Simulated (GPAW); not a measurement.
# Screening of a field by CO/Pt(100)

How does CO/Pt(100) screen a perpendicular field?

Main program and level: GPAW 26.7.0; GPAW, PAW setups; slab in vacuum, relaxation, in the first sound run; inputs show where later runs differ.

Report form: the programs' logs are mostly left out.

## 1. The starting structure

The cell holds 6 atoms: 4 Pt, 1 C and 1 O. Its edges and angles: a = 2.772 Å, b = 2.772 Å, c = 25.848 Å, α = 90.0°, β = 90.0°, γ = 90.0°. Vacuum lies along c.

## 2. Relaxing the atoms

Forces are removed first; all later runs use this geometry. The lowest 2 atoms are held at bulk positions and keep their forces.

run.py reads:

```python
import json
import numpy as np
from ase import Atoms
from ase.constraints import FixAtoms
from ase.optimize import BFGS
from gpaw import GPAW, PW

slab = Atoms(
    ['Pt', 'Pt', 'Pt', 'Pt', 'C', 'O'],
    positions=[
        [1.38593, 1.38593, 9.00000],
        [0.00000, 0.00000, 10.96000],
        [1.38593, 1.38593, 12.92000],
        [0.00000, 0.00000, 14.88000],
        [1.38593, 1.38593, 15.68796],
        [1.38593, 1.38593, 16.84796]],
    cell=[[2.77186, 0.0, 0.0], [0.0, 2.77186, 0.0], [0.0, 0.0, 25.84796]],
    pbc=[True, True, False])

slab.calc = GPAW(mode=PW(500), xc='PBE', kpts={'size': (11, 11, 1), 'gamma': True},
                 occupations={'name': 'fermi-dirac', 'width': 0.1}, nbands='160%',
                 convergence={'density': 1e-05}, maxiter=200,
                 poissonsolver={'dipolelayer': 'xy'},
                 symmetry={'tolerance': 1e-3, 'extra_ids': [1, 1, 0, 0, 0, 0]}, txt='slab.txt')
result = {}
slab.set_constraint(FixAtoms([0, 1]))
path = []
opt = BFGS(slab, maxstep=0.2)
opt.attach(lambda: path.append((slab.get_potential_energy(), slab.positions.tolist(), slab.get_forces().tolist())))
result['relaxed'] = bool(opt.run(fmax=0.03, steps=40))
result['path'] = path
energy = slab.get_potential_energy()
fermi = slab.calc.get_fermi_level()
v = slab.calc.get_electrostatic_potential().mean((0, 1)) - fermi
n = slab.calc.get_pseudo_density().mean((0, 1))
L = slab.cell[2, 2]
z = np.arange(len(v)) * L / len(v)
low, high = slab.positions[:, 2].min(), slab.positions[:, 2].max()
below, above = np.interp([low - 6.8, high + 6.8], z, v)
slopes = [np.interp(x, z, np.gradient(v, z)) for x in (low - 6.8, high + 6.8)]
eps = np.array([[slab.calc.get_eigenvalues(k, s) for k in range(len(slab.calc.get_ibz_k_points()))]
                for s in range(slab.calc.get_number_of_spins())]) - fermi
top, bottom = eps[eps < 0].max(), eps[eps > 0].min()
dipole = slab.get_dipole_moment()[2]
print(f'energy {energy:.4f} eV, Fermi level {fermi:.4f} eV, dipole {dipole:.5f} e A')
print(f'potential 6.8 A off the faces, from the Fermi level: lower {below:.4f} eV, upper {above:.4f} eV')
print(f'slope of the potential there: lower {slopes[0]:.5f}, upper {slopes[1]:.5f} eV/A')
print(f'nearest levels on the mesh: {top:.4f} and {bottom:.4f} eV')
print('magnetic moment', round(slab.get_magnetic_moment(), 3))
result.update(energy=energy, fermi=fermi, dipole=dipole, below=below, above=above, slopes=slopes, edges=[top, bottom],
              z=z.tolist(), v=v.tolist(), n=n.tolist(), positions=slab.positions.tolist(),
              forces=slab.get_forces(apply_constraint=False).tolist(), moments=slab.get_magnetic_moments().tolist())
json.dump(result, open('result.json', 'w'))
```

The run is started by

```
$ OMP_NUM_THREADS=1 OPENBLAS_NUM_THREADS=1 python run.py
```

Elapsed: 50 min, on 1 thread of Arm Neoverse V2, shared host; peak memory 0.32 GiB.

The steps of the relaxation:

| step | energy less that of the first step (eV) | largest force (eV/Å) |
| --- | --- | --- |
| 1 | 0.0000 | 4.8290 |
| 2 | -0.1128 | 5.3148 |
| 3 | -0.3674 | 3.3703 |
| 4 | -0.6633 | 3.6245 |
| 5 | -0.7205 | 0.7159 |
| 6 | -0.7394 | 0.7058 |
| 7 | -0.8204 | 1.7714 |
| 8 | -0.9290 | 2.6912 |
| 9 | -0.9950 | 2.4062 |
| 10 | -1.0614 | 0.6689 |
| 11 | -1.0717 | 0.3580 |
| 12 | -1.0769 | 0.5018 |
| 13 | -1.0479 | 1.1378 |
| 14 | -1.0839 | 0.2632 |
| 15 | -1.0842 | 0.1375 |
| 16 | -1.0843 | 0.0195 |

The atoms that moved most (Å):

| atom | dx | dy | dz | length |
| --- | --- | --- | --- | --- |
| O6 | 0.000 | 0.000 | 0.728 | 0.728 |
| C5 | 0.000 | 0.000 | 0.711 | 0.711 |
| Pt4 | 0.000 | 0.000 | 0.284 | 0.284 |
| Pt3 | 0.000 | 0.000 | 0.068 | 0.068 |

Final coordinates:

```cif
data_structure
_symmetry_space_group_name_H-M 'P 1'
_symmetry_Int_Tables_number 1
_cell_length_a 2.7719
_cell_length_b 2.7719
_cell_length_c 25.8480
_cell_angle_alpha 90.000
_cell_angle_beta 90.000
_cell_angle_gamma 90.000
_cell_volume 198.60
loop_
_atom_site_label
_atom_site_type_symbol
_atom_site_fract_x
_atom_site_fract_y
_atom_site_fract_z
_atom_site_occupancy
Pt1 Pt 0.50000 0.50000 0.34819 1
Pt2 Pt 0.00000 0.00000 0.42402 1
Pt3 Pt 0.50000 0.50000 0.50247 1
Pt4 Pt 0.00000 0.00000 0.58667 1
C5 C 0.50000 0.50000 0.63443 1
O6 O 0.50000 0.50000 0.67996 1
```

This step gave:

```
dipole along the normal                    : -0.04633 e·Å
levels nearest the Fermi level on the mesh : -0.01943, 0.03713 eV from the Fermi level
upper work function                        : 6.776 eV
lower work function                        : 5.676 eV
```

Table of electrostatic potential energy of an electron (without an applied field's), less the Fermi level, planar mean by z:

| z (Å) | electrostatic potential energy of an electron (without an applied field's), less the Fermi level, planar mean (eV) |
| --- | --- |
| 0.0 | 6.23 |
| 0.5 | 5.68 |
| 1.0 | 5.68 |
| 1.5 | 5.68 |
| 2.0 | 5.68 |
| 2.5 | 5.68 |
| 3.0 | 5.68 |
| 3.5 | 5.68 |
| 4.0 | 5.68 |
| 4.5 | 5.68 |
| 5.0 | 5.68 |
| 5.5 | 5.67 |
| 6.0 | 5.66 |
| 6.5 | 5.62 |
| 7.0 | 5.43 |
| 7.5 | 4.68 |
| 8.0 | 1.54 |
| 8.5 | -9.87 |
| 9.0 | -22.5 |
| 9.5 | -10.6 |
| 10.0 | -2.60 |
| 10.5 | -12.2 |
| 11.0 | -22.7 |
| 11.5 | -9.56 |
| 12.0 | -1.98 |
| 12.5 | -11.1 |
| 13.0 | -22.6 |
| 13.5 | -10.1 |
| 14.0 | -0.863 |
| 14.5 | -6.29 |
| 15.0 | -21.9 |
| 15.5 | -18.0 |
| 16.0 | -8.66 |
| 16.5 | -11.1 |
| 17.0 | -1.04 |
| 17.5 | -7.93 |
| 18.0 | 1.94 |
| 18.5 | 6.17 |
| 19.0 | 6.70 |
| 19.5 | 6.76 |
| 20.0 | 6.77 |
| 20.5 | 6.77 |
| 21.0 | 6.77 |
| 21.5 | 6.77 |
| 22.0 | 6.77 |
| 22.5 | 6.77 |
| 23.0 | 6.78 |
| 23.5 | 6.78 |
| 24.0 | 6.78 |
| 24.5 | 6.78 |
| 25.0 | 6.78 |
| 25.5 | 6.70 |

The pseudo valence density, planar mean by z:

z (Å), pseudo valence density, planar mean (e/Å³) and a bar:
```
      5.5       0.00 
      6.0       0.00 
      6.5       0.00 
      7.0       0.01 
      7.5       0.05 #
      8.0       0.20 ###
      8.5       0.82 ############
      9.0       2.09 ##############################
      9.5       0.87 #############
     10.0       0.44 ######
     10.5       0.94 ##############
     11.0       2.01 #############################
     11.5       0.74 ###########
     12.0       0.40 ######
     12.5       0.88 #############
     13.0       2.07 ##############################
     13.5       0.82 ############
     14.0       0.33 #####
     14.5       0.55 ########
     15.0       1.80 ##########################
     15.5       1.36 ###################
     16.0       0.64 #########
     16.5       0.44 ######
     17.0       0.48 #######
     17.5       0.83 ############
     18.0       0.43 ######
     18.5       0.06 #
     19.0       0.01 
     19.5       0.00 
     20.0       0.00
```

The relaxation lowered the energy of the cell by 1.08 eV (energies extrapolated to zero smearing; the optimiser's log prints free energies). The largest force left on a free atom is 0.019 eV/Å.

## 3. Plane waves, PBE

With the geometry fixed, the planar mean of the potential gives the vacuum level on each side.

This step: GPAW, PAW setups; slab in vacuum (GPAW 26.7.0).

run.py: that of step 2 with these lines changed.

```diff
@@ -3,4 +3,2 @@
 from ase import Atoms
-from ase.constraints import FixAtoms
-from ase.optimize import BFGS
 from gpaw import GPAW, PW
@@ -12,6 +10,6 @@
         [0.00000, 0.00000, 10.96000],
-        [1.38593, 1.38593, 12.92000],
-        [0.00000, 0.00000, 14.88000],
-        [1.38593, 1.38593, 15.68796],
-        [1.38593, 1.38593, 16.84796]],
+        [1.38593, 1.38593, 12.98790],
+        [0.00000, 0.00000, 15.16431],
+        [1.38593, 1.38593, 16.39880],
+        [1.38593, 1.38593, 17.57557]],
     cell=[[2.77186, 0.0, 0.0], [0.0, 2.77186, 0.0], [0.0, 0.0, 25.84796]],
@@ -23,10 +21,4 @@
                  poissonsolver={'dipolelayer': 'xy'},
-                 symmetry={'tolerance': 1e-3, 'extra_ids': [1, 1, 0, 0, 0, 0]}, txt='slab.txt')
+                 symmetry={'tolerance': 1e-3}, txt='slab.txt')
 result = {}
-slab.set_constraint(FixAtoms([0, 1]))
-path = []
-opt = BFGS(slab, maxstep=0.2)
-opt.attach(lambda: path.append((slab.get_potential_energy(), slab.positions.tolist(), slab.get_forces().tolist())))
-result['relaxed'] = bool(opt.run(fmax=0.03, steps=40))
-result['path'] = path
 energy = slab.get_potential_energy()
```

The job ended after 4.8 min (1 thread; peak memory 0.32 GiB).

Numbers from this step:

* dipole along the normal: -0.04654 e·Å
* levels nearest the Fermi level on the mesh: -0.01941, 0.03712 eV from the Fermi level
* upper work function: 6.775 eV

The electrostatic potential energy of an electron (without an applied field's), less the Fermi level, planar mean oscillates, so the rows of the table below give means over windows of 1.96 Å about each position, cut where the curve ends. Its maxima inside the range that stand out by 2 % of the span (Å: eV): 10.0: -2.50, 12.0: -1.89, 14.1: -0.694, 16.0: -8.58, 17.0: -0.848. Its minima: 9.0: -22.5, 10.9: -22.7, 13.0: -22.6, 15.1: -23.9, 16.4: -12.7, 17.5: -8.23.

The electrostatic potential energy of an electron (without an applied field's), less the Fermi level, planar mean by z; means over each step:

| z (Å) | electrostatic potential energy of an electron (without an applied field's), less the Fermi level, planar mean (eV) |
| --- | --- |
| 0.98 | 5.73 |
| 2.94 | 5.68 |
| 4.90 | 5.67 |
| 6.86 | 5.21 |
| 8.82 | -10.7 |
| 10.78 | -11.9 |
| 12.74 | -11.6 |
| 14.70 | -11.6 |
| 16.66 | -7.20 |
| 18.62 | 4.40 |
| 20.58 | 6.77 |
| 22.54 | 6.77 |
| 24.50 | 6.77 |

The pseudo valence density, planar mean oscillates, so the rows of the table below give means over windows of 2.11 Å about each position, cut where the curve ends. Its maxima inside the range that stand out by 2 % of the span (Å: e/Å³): 9.0: 2.10, 10.9: 2.09, 13.0: 2.10, 15.1: 2.09, 17.6: 0.874. Its minima: 10.0: 0.428, 12.1: 0.396, 14.2: 0.325, 16.7: 0.432.

The pseudo valence density, planar mean by z; means over each step:

z (Å), pseudo valence density, planar mean (e/Å³) and a bar:
```
     3.17       0.00 
     5.28       0.00 
     7.39       0.11 ###
     9.50       1.04 ##############################
    11.61       1.04 ##############################
    13.72       0.95 ###########################
    15.83       1.01 #############################
    17.94       0.41 ############
    20.05       0.00 
    22.16       0.00
```

Force by atom:

| atom | x (eV/Å) | y (eV/Å) | z (eV/Å) | size |
| --- | --- | --- | --- | --- |
| Pt1 | 0.0000 | 0.0000 | -0.0186 | 0.0186 |
| Pt2 | 0.0000 | 0.0000 | 0.0993 | 0.0993 |
| Pt3 | 0.0000 | 0.0000 | -0.0200 | 0.0200 |
| Pt4 | 0.0000 | 0.0000 | 0.0130 | 0.0130 |
| C5 | 0.0000 | 0.0000 | -0.0085 | 0.0085 |
| O6 | 0.0000 | 0.0000 | 0.0121 | 0.0121 |

The potential is flat to 7.1e-4 eV/Å where it is read, so the vacuum is wide enough.

## 4. Field on

A uniform field along the normal polarises the slab; the atoms stay fixed, so this is the electronic response alone.

run.py: that of step 3 with these lines changed.

```diff
@@ -4,2 +4,3 @@
 from gpaw import GPAW, PW
+from gpaw.external import ConstantElectricField
 
@@ -21,2 +22,3 @@
                  poissonsolver={'dipolelayer': 'xy'},
+                 external=ConstantElectricField(-0.2, [0, 0, 1]),
                  symmetry={'tolerance': 1e-3}, txt='slab.txt')
```

Run time: 9.4 min. Hardware: 1 thread; peak memory 0.63 GiB.

This step gave:

| Item | Value |
| --- | --- |
| dipole along the normal | -0.1348 e·Å |
| levels nearest the Fermi level on the mesh | -0.01903, 0.03697 eV from the Fermi level |
| potential below the slab, the applied field's own ramp left out | 4.587 eV from the Fermi level |
| potential above the slab, the applied field's own ramp left out | 7.760 eV from the Fermi level |

The electrostatic potential energy of an electron (without an applied field's), less the Fermi level, planar mean oscillates, so the rows of the table below give means over windows of 1 Å about each position, cut where the curve ends. Its maxima inside the range that stand out by 2 % of the span (Å: eV): 10.0: -3.09, 12.0: -2.08, 14.1: -0.466, 16.0: -7.97, 17.0: -0.0543, 25.3: 7.76. Its minima: 9.0: -23.3, 10.9: -23.1, 13.0: -22.6, 15.1: -23.4, 16.4: -12.0, 17.5: -7.35.

Table of electrostatic potential energy of an electron (without an applied field's), less the Fermi level, planar mean by z; means over each step:

z (Å), electrostatic potential energy of an electron (without an applied field's), less the Fermi level, planar mean (eV) and a bar from the least value:
```
        0        5.2 ###########################
        1        4.6 ##########################
        2        4.6 ##########################
        3        4.6 ##########################
        4        4.6 ##########################
        5        4.6 ##########################
        6        4.6 ##########################
        7        4.3 ##########################
        8       -0.8 ####################
        9      -18.4 
       10       -6.2 ##############
       11      -18.4 
       12       -5.0 ###############
       13      -17.9 #
       14       -3.1 ##################
       15      -17.8 #
       16      -10.8 #########
       17       -3.5 #################
       18        1.2 ######################
       19        7.6 ##############################
       20        7.8 ##############################
       21        7.8 ##############################
       22        7.8 ##############################
       23        7.8 ##############################
       24        7.8 ##############################
       25        7.7 ##############################
```

Force by atom:

| atom | x (eV/Å) | y (eV/Å) | z (eV/Å) | size |
| --- | --- | --- | --- | --- |
| Pt1 | 0.000 | 0.000 | -0.017 | 0.017 |
| Pt2 | 0.000 | 0.000 | 0.101 | 0.101 |
| Pt3 | 0.000 | 0.000 | -0.024 | 0.024 |
| Pt4 | 0.000 | 0.000 | 0.018 | 0.018 |
| C5 | 0.000 | 0.000 | -0.085 | 0.085 |
| O6 | 0.000 | 0.000 | 0.086 | 0.086 |

The dipole is now -0.135 e Å, against -0.047 in the run without a field.

## 5. Field on

run.py: that of step 4 with these lines changed.

```diff
@@ -22,3 +22,3 @@
                  poissonsolver={'dipolelayer': 'xy'},
-                 external=ConstantElectricField(-0.2, [0, 0, 1]),
+                 external=ConstantElectricField(-0.1, [0, 0, 1]),
                  symmetry={'tolerance': 1e-3}, txt='slab.txt')
```

Run time: 11 min. Hardware: 1 thread; peak memory 0.63 GiB.

This step gave:

| Item | Value |
| --- | --- |
| dipole along the normal | -0.09085 e·Å |
| levels nearest the Fermi level on the mesh | -0.01934, 0.03698 eV from the Fermi level |
| potential below the slab, the applied field's own ramp left out | 5.130 eV from the Fermi level |
| potential above the slab, the applied field's own ramp left out | 7.268 eV from the Fermi level |

The electrostatic potential energy of an electron (without an applied field's), less the Fermi level, planar mean oscillates, so the rows of the table below give means over windows of 1.96 Å about each position, cut where the curve ends. Its maxima inside the range that stand out by 2 % of the span (Å: eV): 10.0: -2.79, 12.0: -1.99, 14.1: -0.580, 16.0: -8.28, 17.0: -0.451, 25.3: 7.27. Its minima: 9.0: -22.9, 10.9: -22.9, 13.0: -22.6, 15.1: -23.7, 16.4: -12.3, 17.5: -7.79.

Table of electrostatic potential energy of an electron (without an applied field's), less the Fermi level, planar mean by z; means over each step:

z (Å), electrostatic potential energy of an electron (without an applied field's), less the Fermi level, planar mean (eV) and a bar from the least value:
```
     0.98        5.2 ###########################
     2.94        5.1 ###########################
     4.90        5.1 ###########################
     6.86        4.7 ##########################
     8.82      -11.1 ##
    10.78      -12.1 
    12.74      -11.6 #
    14.70      -11.4 #
    16.66       -6.8 ########
    18.62        4.9 ##########################
    20.58        7.3 ##############################
    22.54        7.3 ##############################
    24.50        7.3 ##############################
```

Force by atom:

| atom | x (eV/Å) | y (eV/Å) | z (eV/Å) | size |
| --- | --- | --- | --- | --- |
| Pt1 | 0.000 | 0.000 | -0.017 | 0.017 |
| Pt2 | 0.000 | 0.000 | 0.101 | 0.101 |
| Pt3 | 0.000 | 0.000 | -0.020 | 0.020 |
| Pt4 | 0.000 | 0.000 | 0.017 | 0.017 |
| C5 | 0.000 | 0.000 | -0.051 | 0.051 |
| O6 | 0.000 | 0.000 | 0.048 | 0.048 |

The dipole is now -0.0908 e Å, against -0.047 in the run without a field.

## 6. In a field

run.py: that of step 5 with these lines changed.

```diff
@@ -22,3 +22,3 @@
                  poissonsolver={'dipolelayer': 'xy'},
-                 external=ConstantElectricField(-0.1, [0, 0, 1]),
+                 external=ConstantElectricField(-0.05, [0, 0, 1]),
                  symmetry={'tolerance': 1e-3}, txt='slab.txt')
```

The job ended after 11 min (1 thread; peak memory 0.63 GiB).

## 7. In a field

run.py: that of step 6 with these lines changed.

```diff
@@ -22,3 +22,3 @@
                  poissonsolver={'dipolelayer': 'xy'},
-                 external=ConstantElectricField(-0.05, [0, 0, 1]),
+                 external=ConstantElectricField(0.05, [0, 0, 1]),
                  symmetry={'tolerance': 1e-3}, txt='slab.txt')
```

The job ended after 10 min (1 thread; peak memory 0.63 GiB).

## 8. In a field

run.py: that of step 7 with these lines changed.

```diff
@@ -22,3 +22,3 @@
                  poissonsolver={'dipolelayer': 'xy'},
-                 external=ConstantElectricField(0.05, [0, 0, 1]),
+                 external=ConstantElectricField(0.1, [0, 0, 1]),
                  symmetry={'tolerance': 1e-3}, txt='slab.txt')
```

Elapsed: 11 min, on 1 thread; peak memory 0.63 GiB.

The dipole is now -0.00263 e Å, against -0.047 in the run without a field.

## 9. Field on

run.py: that of step 8 with these lines changed.

```diff
@@ -22,3 +22,3 @@
                  poissonsolver={'dipolelayer': 'xy'},
-                 external=ConstantElectricField(0.1, [0, 0, 1]),
+                 external=ConstantElectricField(0.2, [0, 0, 1]),
                  symmetry={'tolerance': 1e-3}, txt='slab.txt')
```

Run time: 14 min. Hardware: 1 thread; peak memory 0.63 GiB.

(Continued in part 2 of 2.)

[Logs are printed without paths, hosts, clocks, repeated set-up lines and the standing remarks that a program may print on its own settings, such as how far it seeks lower states.]

[Hosts, paths, dates, database ids (printed as entryN), source tags and the programs' standing remarks are cut or masked in the printed files.]
